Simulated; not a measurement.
# How settings change the result for random zinc-blende (Ga, In, Al)As solid solution (64 atoms), part 2 of 3

Aim: see how far forces, energy, pressure and gap of random zinc-blende (Ga, In, Al)As solid solution (64 atoms) move when the settings change, and what each change costs. A setting counts as converged where the r.m.s. difference of forces stays under 1 % of the r.m.s. force.

Kohn-Sham DFT, PBE, PAW (set soft_2), plane waves.

The cell: 10 In, 32 As, 11 Ga and 11 Al. The host structure and its lattice constant were typed by rule, without a check against the phase diagram. Only the Γ point is sampled in the main run, in a cell whose shortest periodic width is 12 Å.

So far. Step 4 (Cutoff 200 eV): Forces differ from the reference by 117 meV/Å r.m.s., 11 % of their size, far over a tolerance of 1 %; the energy by +5225 meV/atom, the pressure by +1.5 GPa and the gap by -0.21 eV. The setting is coarser than the default on purpose. Step 5 (K-mesh 2×2×2): Forces differ from the reference by 28 meV/Å r.m.s., 2.6 % of their size, over a tolerance of 1 %; the energy by -78 meV/atom, the pressure by -0.19 GPa and the gap by +0.028 eV.

### 6. Cutoff 600 eV

A higher cutoff tests whether the basis of the reference is converged. It goes from 420 to 600 eV.

File input.yaml:

```yaml
crystal:
  lattice:
    - [11.554, 0.0, 0.0]
    - [0.0, 11.554, 0.0]
    - [0.0, 0.0, 11.554]
  atoms:
    [... the 64 atom lines of step 2 ...]
kpoints:
  mp_grid: { grid: [1, 1, 1] }
hamiltonian:
  xc: pbe
scf:
  occupations: { method: gaussian, width: 0.025 }
output:
  forces: true
  stress: true
  populations: true
  dos:
    method: { smearing: { sigma: 0.1 } }
    de: 0.1
    projected: { site_lists: { Al: [Al], As: [As], Ga: [Ga], In: [In] } }
  eigenvalues: true
basis:
  ecutwfc: "600 eV"
```

Started as:

```bash
dft run input.yaml --threads 8 --pin off --max-ram 15872MiB --backend cpu --events-out ev --progress --plain --runs-dir out
```

Numbers of over 12 decimals in the logs are rounded to 6 here.

The program printed:

```text
[...]
Crystal: 64 atoms, lattice volume = 1542.400 Å³
Basis set: ecut = 600 eV, 51483 PW (Γ), exchange–correlation on 192×192×192 points (8 copies of the dense FFT grid, shifted against one another)
Bands: 472, of which v1, the nominal top of the filled ones, is band 393 counted from 1 (392 counted from 0)
Symmetry: 1 space group operations
[...]
k-points: 1
[...]
SCF iter   1: F=—  HF=-258908.607101 eV  |F-HF|=—  |Δ(HF+E_count)|=         —  Δρ=1.66e-3  dr2=7.05e-2  ethr=1.77e-3  ⟨swp⟩=6.0  Hψ=1842  notcnv=0  defer=35
[...]
SCF iter   7: F=—  HF=-258908.589034 eV  |F-HF|=—  |Δ(HF+E_count)|=   9.08e-6  Δρ=6.65e-6  dr2=8.56e-7  ethr=1.04e-9  ⟨swp⟩=2.0  Hψ=634  notcnv=0  defer=71
SCF iter   8: F=-258908.589036 eV  HF=-258908.589036 eV  |F-HF|=1.99e-8  |Δ(HF+E_count)|=   1.61e-6  Δρ=1.98e-6  dr2=8.96e-8  ethr=1.27e-11  ⟨swp⟩=10.0  Hψ=2840  notcnv=0
SCF 1 converged in 8 iterations: F = -258908.589036 eV  dr2 = 8.96e-8
[...]
SCF converged after 8 iterations
Free energy (F): -258908.589036 eV
[...]
Internal energy: -258908.589036 eV  (E = F + TS)
E sigma→0 (E₀):  -258908.589036 eV
Fermi energy:    7.975865 eV
[...]
Σ components = -258908.589036   (vs F -258908.589036, Δ=0.00e0)
--- Forces (eV/Å), atoms counted from 1 ---
  atom   1  In     0.41349941    -0.13274187    -0.82294529
  atom   2  As    -0.17981308     0.46439994    -0.60666897
  atom   3  In     0.05778647     1.35159225     0.16326624
  atom   4  As     0.06469549     0.02567985     0.90149616
[...]
atom  64  As    -1.80190806     1.73179100    -1.12402662
  max |Σ_I F_I| component: 3.80e-5 eV/Å
--- Stress (GPa, compression-positive) ---
        5.415156       0.791661      -0.506571
        0.791662       5.166721       0.332425
       -0.506571       0.332428       5.308179
  P = ⅓ Tr σ = 5.2967 GPa (52.967 kbar)
--- Band table (eV) ---
[...]
--- Löwdin populations: 64 sites ---
  site symbol       q [e]
     0     In     12.6795
     1     As     15.2072
     2     In     12.6796
[...]
63     As     15.1658
  spilling = 0.001848 (of n_electrons = 786.000000)
```

Elapsed: 10 s, on 8 threads of AMD EPYC 9R45, shared host; peak memory 3.7 GiB.

Forces differ from the reference by 0.23 meV/Å r.m.s., 0.021 % of their size, well within a tolerance of 1 %; the energy by -1.0 meV/atom.

### 7. Support functions high

With localised support functions most steps grow linearly with size, though the diagonalisation grows faster unless the density matrix is cut; this run measures error and cost at this size.

This step: Kohn-Sham DFT, PBE, PAW (set soft_2), localised support functions (high).

input.yaml, the sections that differ from step 6:

```yaml
scf:
  occupations: { method: gaussian, width: 0.025 }
  eigensolver: { kind: { support_functions: { accuracy: high } } }
  max_iter: 150
output:
  forces: true
  stress: true
  populations: true
  dos:
    method: { smearing: { sigma: 0.15 } }
    de: 0.1
    projected: { site_lists: { Al: [Al], As: [As], Ga: [Ga], In: [In] } }
# crystal, kpoints, hamiltonian: as in step 6
# basis: removed
```

The program printed:

```text
Warning: scf.eigensolver.kind.support_functions: disabling space-group detection — the functions' gradient is summed over unrotated k-points, so no spatial operation reduces the k-mesh or symmetrises the density; time reversal is kept, so that k and −k are solved as one point where they differ and the mesh holds both, and exact exchange and, on two spinor components, a DFT+U term hold to it where the run has them: [...]
settings of this run that can trade accuracy for cost: scf.eigensolver.kind.support_functions [...]
[...]
Crystal: 64 atoms, lattice volume = 1542.400 Å³
Basis set: ecut = 420 eV, 30095 PW (Γ), exchange–correlation on 160×160×160 points (8 copies of the dense FFT grid, shifted against one another)
Bands: 472, of which v1, the nominal top of the filled ones, is band 393 counted from 1 (392 counted from 0)
Symmetry: 1 space group operations
k-points: 1
[...]
SCF iter   1: F=—  HF=-258879.840330 eV  |F-HF|=—  |Δ(HF+E_count)|=         —  Δρ=3.50e-2  dr2=1.29e1  ethr=1.00e-1
[...]
SCF iter  21: F=—  HF=-258908.595944 eV  |F-HF|=—  |Δ(HF+E_count)|=   6.40e-5  Δρ=5.45e-7  dr2=6.61e-9  ethr=1.00e-12  κ⁻¹=1.0e0(r=1)
SCF iter  22: F=-258908.596099 eV  HF=-258908.596099 eV  |F-HF|=2.62e-10  |Δ(HF+E_count)|=   1.55e-4  Δρ=4.73e-7  dr2=4.88e-9  ethr=1.00e-12
SCF 1 converged in 22 iterations: F = -258908.596836 eV  dr2 = 4.88e-9
[...]
output.dos: on the support functions the solved levels are converged up to 4.107 eV from the Fermi level, so that the curves end at 3.250 eV, below the run's highest bands: a larger scf.n_extra_bands or scf.max_iter (beside forces or a stress its default or more) can extend them
SCF converged after 22 iterations
Stability not checked: this state was not tested for a lower state beside it, because the mixer in use, unlike msr1, does not test its closes by its own steps (another_mixer; see scf.mixing.algorithm and scf.lower_state_search)
Free energy (F): -258908.596836 eV
[...]
Internal energy: -258908.596836 eV  (E = F + TS)
E sigma→0 (E₀):  -258908.596836 eV
Fermi energy:    7.975862 eV
[...]
Σ components = -258908.596836   (vs F -258908.596836, Δ=0.00e0)
--- Forces (eV/Å), atoms counted from 1 ---
  atom   1  In     0.41345002    -0.13273195    -0.82285590
  atom   2  As    -0.17984244     0.46436819    -0.60666123
  atom   3  In     0.05775943     1.35148997     0.16324849
  atom   4  As     0.06472429     0.02570868     0.90151817
[...]
atom  64  As    -1.80182859     1.73167596    -1.12392939
  max |Σ_I F_I| component: 7.34e-5 eV/Å
--- Stress (GPa, compression-positive) ---
        5.414630       0.791640      -0.506552
        0.791641       5.166228       0.332378
       -0.506553       0.332382       5.307619
  P = ⅓ Tr σ = 5.2962 GPa (52.962 kbar)
--- Band table (eV) ---
[...]
guard bands above this table: 68 of the run's 472 bands (output.publish_guard_bands: true publishes all)
--- Löwdin populations: 64 sites ---
  site symbol       q [e]
     0     In     12.6794
     1     As     15.2073
     2     In     12.6795
[...]
63     As     15.1658
  spilling = 0.001849 (of n_electrons = 786.000000)
[...]
```

Run time: 1.8 min. Hardware: 8 threads; peak memory 5.3 GiB.

The program notes that the band table was not solved further than the SCF left it and it switched symmetry off.

Keys that differ from the reference: support_functions.accuracy = "high" and scf.max_iter = 150.

Forces differ from the reference by 0.27 meV/Å r.m.s., 0.025 % of their size, well within a tolerance of 1 %; the energy by -1.1 meV/atom. It took 1.8 min and 22 cycles; the reference's time can't be set against it, since the two runs asked for unlike analyses.

### 8. Norm-conserving potentials (1143 eV)

Another set of potentials is tried, to see how much of the result hangs on them. Both sets freeze the same number of core electrons. Besides, the cutoff goes from 420 to 1143 eV.

This step: Kohn-Sham DFT, PBE, norm-conserving pseudopotentials, plane waves.

input.yaml, the sections that differ from step 7:

```yaml
hamiltonian:
  xc: pbe
  pseudopotentials: { kind: nc }
scf:
  occupations: { method: gaussian, width: 0.025 }
output:
  forces: true
  stress: true
  populations: true
  dos:
    method: { smearing: { sigma: 0.15 } }
    de: 0.1
    projected: { site_lists: { Al: [Al], As: [As], Ga: [Ga], In: [In] } }
  eigenvalues: true
# crystal, kpoints: as in step 7
```

The program printed:

```text
[...]
Crystal: 64 atoms, lattice volume = 1542.400 Å³
Basis set: ecut = 1142.878222 eV, 135403 PW (Γ), exchange–correlation on 256×256×256 points (8 copies of the dense FFT grid, shifted against one another)
Bands: 472, of which v1, the nominal top of the filled ones, is band 393 counted from 1 (392 counted from 0)
Symmetry: 1 space group operations
[...]
k-points: 1
[...]
SCF iter   1: F=—  HF=-135177.562020 eV  |F-HF|=—  |Δ(HF+E_count)|=         —  Δρ=3.53e-2  dr2=1.84e1  ethr=3.10e-3  ⟨swp⟩=7.0  Hψ=1863  notcnv=0  defer=29
[...]
SCF iter   9: F=—  HF=-135174.048611 eV  |F-HF|=—  |Δ(HF+E_count)|=   2.33e-3  Δρ=6.14e-6  dr2=1.23e-6  ethr=8.60e-10  ⟨swp⟩=4.0  Hψ=998  notcnv=0  defer=71
SCF iter  10: F=-135174.048612 eV  HF=-135174.048611 eV  |F-HF|=1.33e-7  |Δ(HF+E_count)|=   6.88e-7  Δρ=2.05e-6  dr2=8.51e-8  ethr=1.27e-11  ⟨swp⟩=19.0  Hψ=3938  notcnv=0
SCF 1 converged in 10 iterations: F = -135174.048612 eV  dr2 = 8.51e-8
SCF converged after 10 iterations
Free energy (F): -135174.048612 eV
[...]
Internal energy: -135174.048612 eV  (E = F + TS)
E sigma→0 (E₀):  -135174.048612 eV
Fermi energy:    8.307607 eV
[...]
Σ components = -135174.048612   (vs F -135174.048612, Δ=0.00e0)
--- Forces (eV/Å), atoms counted from 1 ---
  atom   1  In     0.41246017    -0.13247320    -0.82631530
  atom   2  As    -0.17794454     0.46623675    -0.60960281
  atom   3  In     0.05802381     1.35808479     0.16576594
  atom   4  As     0.06680710     0.02775804     0.90519885
[...]
atom  64  As    -1.81204918     1.73872666    -1.13187019
  max |Σ_I F_I| component: 3.45e-5 eV/Å
--- Stress (GPa, compression-positive) ---
        5.492260       0.800246      -0.512680
        0.800246       5.243217       0.331068
       -0.512680       0.331068       5.384348
  P = ⅓ Tr σ = 5.3733 GPa (53.733 kbar)
--- Band table (eV) ---
[...]
--- Löwdin populations: 64 sites ---
  site symbol       q [e]
     0     In     12.7119
     1     As     15.1922
     2     In     12.7111
[...]
63     As     15.1444
  spilling = 0.001748 (of n_electrons = 786.000000)
```

Wall time 23 s (8 threads); peak memory 7.4 GiB.

Forces differ from the reference by 5.3 meV/Å r.m.s., 0.49 % of their size; the pressure by +0.075 GPa. It took 23 s and 10 cycles; the reference's time can't be set against it, since the two runs asked for unlike analyses.

### 9. Another setting: scf.mixing.preconditioner = "none"

Changed here: scf.mixing.preconditioner = "none".

This step: Kohn-Sham DFT, PBE, PAW (set soft_2), plane waves.

Edit input.yaml of step 8 so:

```diff
@@ -11,5 +11,5 @@
   xc: pbe
-  pseudopotentials: { kind: nc }
 scf:
   occupations: { method: gaussian, width: 0.025 }
+  mixing: { preconditioner: none }
 output:
```

The program printed:

```text
[...]
Crystal: 64 atoms, lattice volume = 1542.400 Å³
Basis set: ecut = 420 eV, 30095 PW (Γ), exchange–correlation on 160×160×160 points (8 copies of the dense FFT grid, shifted against one another)
Bands: 472, of which v1, the nominal top of the filled ones, is band 393 counted from 1 (392 counted from 0)
Symmetry: 1 space group operations
[...]
k-points: 1
[...]
SCF iter   1: F=—  HF=-258908.543338 eV  |F-HF|=—  |Δ(HF+E_count)|=         —  Δρ=1.61e-3  dr2=6.99e-2  ethr=1.77e-3  ⟨swp⟩=6.0  Hψ=1834  notcnv=0  defer=20
SCF iter   2: F=—  HF=-258908.535330 eV  |F-HF|=—  |Δ(HF+E_count)|=   8.01e-3  Δρ=9.76e-4  dr2=7.40e-2  ethr=8.90e-6  ⟨swp⟩=2.0  Hψ=919  notcnv=0  defer=71
[...]
SCF iter  10: F=—  HF=-258908.524646 eV  |F-HF|=—  |Δ(HF+E_count)|=   4.36e-7  Δρ=2.19e-6  dr2=1.78e-7  ethr=1.27e-11  ⟨swp⟩=12.0  Hψ=2409  notcnv=0
SCF iter  11: F=-258908.524646 eV  HF=-258908.524646 eV  |F-HF|=1.37e-8  |Δ(HF+E_count)|=   5.66e-8  Δρ=9.02e-7  dr2=3.61e-8  ethr=1.27e-11  ⟨swp⟩=2.0  Hψ=1396  notcnv=0
SCF 1 converged in 11 iterations: F = -258908.524646 eV  dr2 = 3.61e-8
[...]
SCF converged after 11 iterations
Free energy (F): -258908.524646 eV
[...]
Internal energy: -258908.524646 eV  (E = F + TS)
E sigma→0 (E₀):  -258908.524646 eV
Fermi energy:    7.976156 eV
[...]
Σ components = -258908.524646   (vs F -258908.524646, Δ=0.00e0)
--- Forces (eV/Å), atoms counted from 1 ---
  atom   1  In     0.41357051    -0.13278522    -0.82311905
  atom   2  As    -0.17971641     0.46470328    -0.60696854
  atom   3  In     0.05773548     1.35144953     0.16329864
  atom   4  As     0.06495064     0.02593759     0.90184333
[...]
atom  64  As    -1.80211799     1.73228399    -1.12443137
  max |Σ_I F_I| component: 8.15e-6 eV/Å
--- Stress (GPa, compression-positive) ---
        5.416935       0.791506      -0.506464
        0.791507       5.168419       0.332432
       -0.506465       0.332435       5.309834
  P = ⅓ Tr σ = 5.2984 GPa (52.984 kbar)
--- Band table (eV) ---
[...]
--- Löwdin populations: 64 sites ---
  site symbol       q [e]
     0     In     12.6796
     1     As     15.2072
     2     In     12.6797
[...]
63     As     15.1657
  spilling = 0.001848 (of n_electrons = 786.000000)
```

Wall time 7.4 s (8 threads); peak memory 2.4 GiB.

Forces differ from the reference by 0.007 meV/Å r.m.s., 6.0e-4 % of their size, well within a tolerance of 1 %.

### 10. All settings compared

Differences are against the plane-wave reference (Kohn-Sham DFT, PBE, PAW (set soft_2), plane waves), whose r.m.s. force component is 1.09 eV/Å. Energies are set beside the reference only for runs with its functional, potentials and electron count. The program adds a Pulay correction for the finite basis to its stress, so pressure follows the cutoff otherwise than in a code without one. Times are for 8 threads of AMD EPYC 9R45, shared host. The reference's time includes grids, which some other runs skip.

```csv
run,"Δ force, r.m.s. (meV/Å)",share of r.m.s. force (%),Δ energy (meV/atom),Δ pressure (GPa),Δ gap (eV),cycles,time,host memory (GiB)
reference,-,-,-,-,-,8,7.2 s,2.4
functional BLYP,52.8,4.82,-,3.04,-0.0849,9,7 s,2.4
cutoff 200 eV,117,10.6,5225,1.54,-0.211,11,3.3 s,1.2
k-mesh 2×2×2,28.2,2.57,-78.0,-0.192,0.0276,9,64 s,11
cutoff 600 eV,0.235,0.0215,-1.01,-0.0017,2.0e-4,8,10 s,3.7
support functions high,0.271,0.0247,-1.13,-0.0022,3.0e-4,22,1.8 min,5.3
norm-conserving potentials (1143 eV),5.31,0.485,-,0.0749,-0.0019,10,23 s,7.4
scf.mixing.preconditioner = "none",0.007,6.0e-4,0,0,0,11,7.4 s,2.4
```

### 11. The reference in detail

The comparisons rest on this run, so its electronic structure is set out here.

Length of the force by element:

```csv
element,coordination,atoms,mean length of the force (eV/Å),spread,least,most
Al,all,11,1.24,0.789,0.146,2.98
As,all,32,1.94,0.981,0.361,4.39
Ga,all,11,1.24,0.398,0.620,1.84
In,all,10,1.71,0.859,0.446,3.56
```

Löwdin charges by element (they lack the spilled electrons, 0.023 e an atom on average):

```csv
element,coordination,atoms,mean charge (e),spread,least,most
Al,all,11,0.406,0.0175,0.381,0.438
As,all,32,-0.232,0.0693,-0.350,-0.0704
Ga,all,11,0.0986,0.0152,0.0773,0.127
In,all,10,0.333,0.0108,0.320,0.359
```

Charge against the make-up of the first shell:

```csv
Ga neighbours of As,atoms,mean charge (e)
0,5,-0.325
1,14,-0.261
2,9,-0.189
3,4,-0.112
```

States in the cell by windows of 1 eV, zero at the Fermi level; the larger projections on atomic orbitals stand beside the total:

```csv
from (eV),to (eV),total,As p,Al p,Ga p,In p,Ga s,As s
-10,-9,1.1,0.0,0.1,0.1,0.0,0.0,0.8
-9,-8,0.0,0.0,0.0,0.0,0.0,0.0,0.0
-8,-7,1.0,0.4,0.0,0.0,0.0,0.4,0.0
-7,-6,23.0,10.8,0.5,0.5,0.6,5.3,0.5
-6,-5,25.5,12.2,0.8,0.8,0.7,2.5,2.1
-5,-4,9.7,4.9,0.3,0.3,0.2,0.8,1.4
-4,-3,50.8,30.1,5.6,5.7,5.2,0.6,1.0
-3,-2,20.4,13.7,2.1,2.5,1.7,0.0,0.0
-2,-1,52.8,38.8,4.7,4.8,3.7,0.0,0.1
-1,0,8.9,7.4,0.3,0.4,0.5,0.0,0.1
0,1,11.5,1.1,1.5,1.2,1.0,1.7,2.7
1,2,21.7,4.1,3.0,3.0,2.4,2.2,1.8
2,3,33.1,7.2,4.8,4.1,3.1,1.8,3.5
3,4,22.5,5.6,4.5,4.0,2.9,0.4,0.6
```

Between -26 and -10 eV lie 273 more states.

The stored curve holds about 466 of the 786 electrons; the rest, give or take the few that broadening carries across the Fermi level, lie in deeper levels below its range.

The levels nearest the highest filled one (over half full), pooled over k-points and spins:

```csv
level less the highest filled one (eV),occupation
-0.932,2
-0.886,2
-0.692,2
-0.196,2
-0.180,2
0,2
0.347,0
0.798,0
1.00,0
1.06,0
1.12,0
1.14,0
```

Valence density in the ac plane at fractional y = 0.246, with atoms of In and Ga and Al within 0.2 Å of it. It is the smooth field of the valence electrons, not physical close to the nuclei.

Values in units of 1e0 e/Å³, 13 rows by 16 columns, each cell a mean:
```
0.0 0.1 0.3 4.1 3.1 0.2 0.1 0.0 0.0 0.1 0.1 2.1 7.6 0.5 0.1 0.0
0.1 0.1 0.1 0.1 0.2 0.2 0.2 0.1 0.1 0.1 0.1 0.1 0.2 0.2 0.2 0.1
4.3 0.3 0.1 0.0 0.0 0.1 0.2 0.2 0.1 0.2 0.1 0.0 0.0 0.1 0.3 3.4
8.8 0.3 0.1 0.0 0.0 0.1 0.1 0.1 0.1 0.2 0.1 0.0 0.0 0.1 0.3 6.8
0.2 0.2 0.2 0.1 0.1 0.1 0.1 0.2 0.2 0.3 0.2 0.1 0.1 0.1 0.1 0.2
0.0 0.1 0.2 0.2 0.1 0.2 0.1 0.1 0.1 0.2 0.3 0.2 0.2 0.1 0.1 0.0
0.0 0.0 0.1 0.1 0.1 0.2 0.1 0.0 0.0 0.1 0.2 0.1 0.1 0.1 0.1 0.0
0.0 0.1 0.1 0.1 0.2 0.2 0.1 0.1 0.1 0.1 0.2 0.2 0.2 0.2 0.1 0.1
0.5 0.2 0.1 0.1 0.1 0.1 0.2 0.2 0.2 0.2 0.1 0.1 0.1 0.1 0.2 0.5
5.8 0.5 0.1 0.0 0.0 0.1 0.2 0.1 0.1 0.2 0.1 0.0 0.0 0.1 0.4 5.2
2.0 0.3 0.1 0.1 0.0 0.1 0.1 0.2 0.2 0.2 0.1 0.1 0.0 0.1 0.2 1.8
0.1 0.2 0.2 0.3 0.2 0.1 0.1 0.1 0.1 0.1 0.2 0.2 0.2 0.1 0.1 0.1
0.0 0.1 0.3 8.9 6.7 0.2 0.1 0.0 0.0 0.0 0.2 2.6 9.6 0.5 0.1 0.0
```
Columns run along a (11.6 Å), rows up along c (11.6 Å). Atoms in or near the plane, at fractional coordinates: In at (0.99, 0.25), Ga at (0.24, 0.00), Ga at (0.99, 0.75), Al at (0.26, 0.50), Al at (0.50, 0.25), Ga at (0.76, 0.99), Al at (0.51, 0.74), Al at (0.74, 0.50).

[end of part 2 of 3]

[Logs are printed without paths, hosts, clocks, repeated set-up lines and the standing remarks that a program may print on its own settings, such as how far it seeks lower states.]

[Hosts, paths, dates, database ids (printed as entryN), source tags and the programs' standing remarks are cut or masked in the printed files.]
